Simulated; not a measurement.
# A thicker film of LiBr (001) from two thinner ones

In a field along its normal an insulating film takes a dipole p. Written as a length, p/(ε₀AE), it should grow by 1 − 1/ε for each ångström added.

Set-up. Plane waves with PAW datasets (the program's set soft_2), PBE; rocksalt films relaxed at a bulk in-plane lattice constant near the measured one, then held in weak fields of both signs with a dipole correction (A is the cell's area, E the outer field).

```tsv
run	distance between the outer atoms (Å)	p/(ε₀AE) (Å)
3 units	5.622	6.179
5 units	11.170	10.080
8 units	19.460	?
```

**Question.** What value belongs in the row marked “?”, and how far can the other rows tell?

Two rows fix a line: slope = (10.080 − 6.179) / (11.170 − 5.622) = 0.7031, intercept 2.2263. That slope means ε = 1/(1 − 0.7031) = 3.37. At 19.460 it gives 0.7031 × 19.460 + 2.2263 = 15.909 Å, beyond the rows fitted. Rounding of the rows alone allows about ±0.003 Å there; two rows can't show whether the line holds.

The run itself gives 15.938 Å: a miss of +0.029 Å, or 0.2 % of the value. The length is met to within 1 %, though ε is more sensitive than the length: the two thickest films give ε = 3.41.

Caveats: This is the electronic response alone. A unit is one step of the cut along the normal (a plane, a pair of planes or a cell), and the layers relax along it, away from their bulk spacing where the functional's lattice constant differs from the one held.

Wall times in the study that this comes from, which may hold more runs than are used here (LiBr), all on 8 threads of Arm Neoverse V2, shared host:

| run | level | atoms | k-mesh | cutoff | runs | wall time |
| --- | --- | --- | --- | --- | --- | --- |
| relaxation of atoms | PBE | 6 | 8×8×1 | 420 eV | 3 | 4.7 to 5.4 s each |
| SCF | PBE | 6 | 8×8×1 | 420 eV | 3 | 1.8 to 2 s each |
| relaxation of atoms | PBE | 10 | 8×8×1 | 420 eV | 3 | 9.6 to 11 s each |
| SCF | PBE | 10 | 8×8×1 | 420 eV | 3 | 3.2 to 3.7 s each |
| relaxation of atoms | PBE | 16 | 8×8×1 | 420 eV | 3 | 21 to 24 s each |
| SCF and DOS | PBE | 16 | 8×8×1 | 420 eV | 1 | 7.5 s |
| SCF | PBE | 16 | 8×8×1 | 420 eV | 2 | 8.3 to 8.5 s each |
| SCF and bands | PBE | 2 | 10×10×10 | 420 eV | 1 | 0.49 s |
| align-bands (post-processing) | PBE | 16 | – | – | 2 | 0.05 to 0.06 s each |
| SCF | HSE06 | 2 | 6×6×6 | 420 eV | 1 | 1.9 s |

[Logs are printed without paths, hosts, clocks, repeated set-up lines and the standing remarks that a program may print on its own settings, such as how far it seeks lower states.]
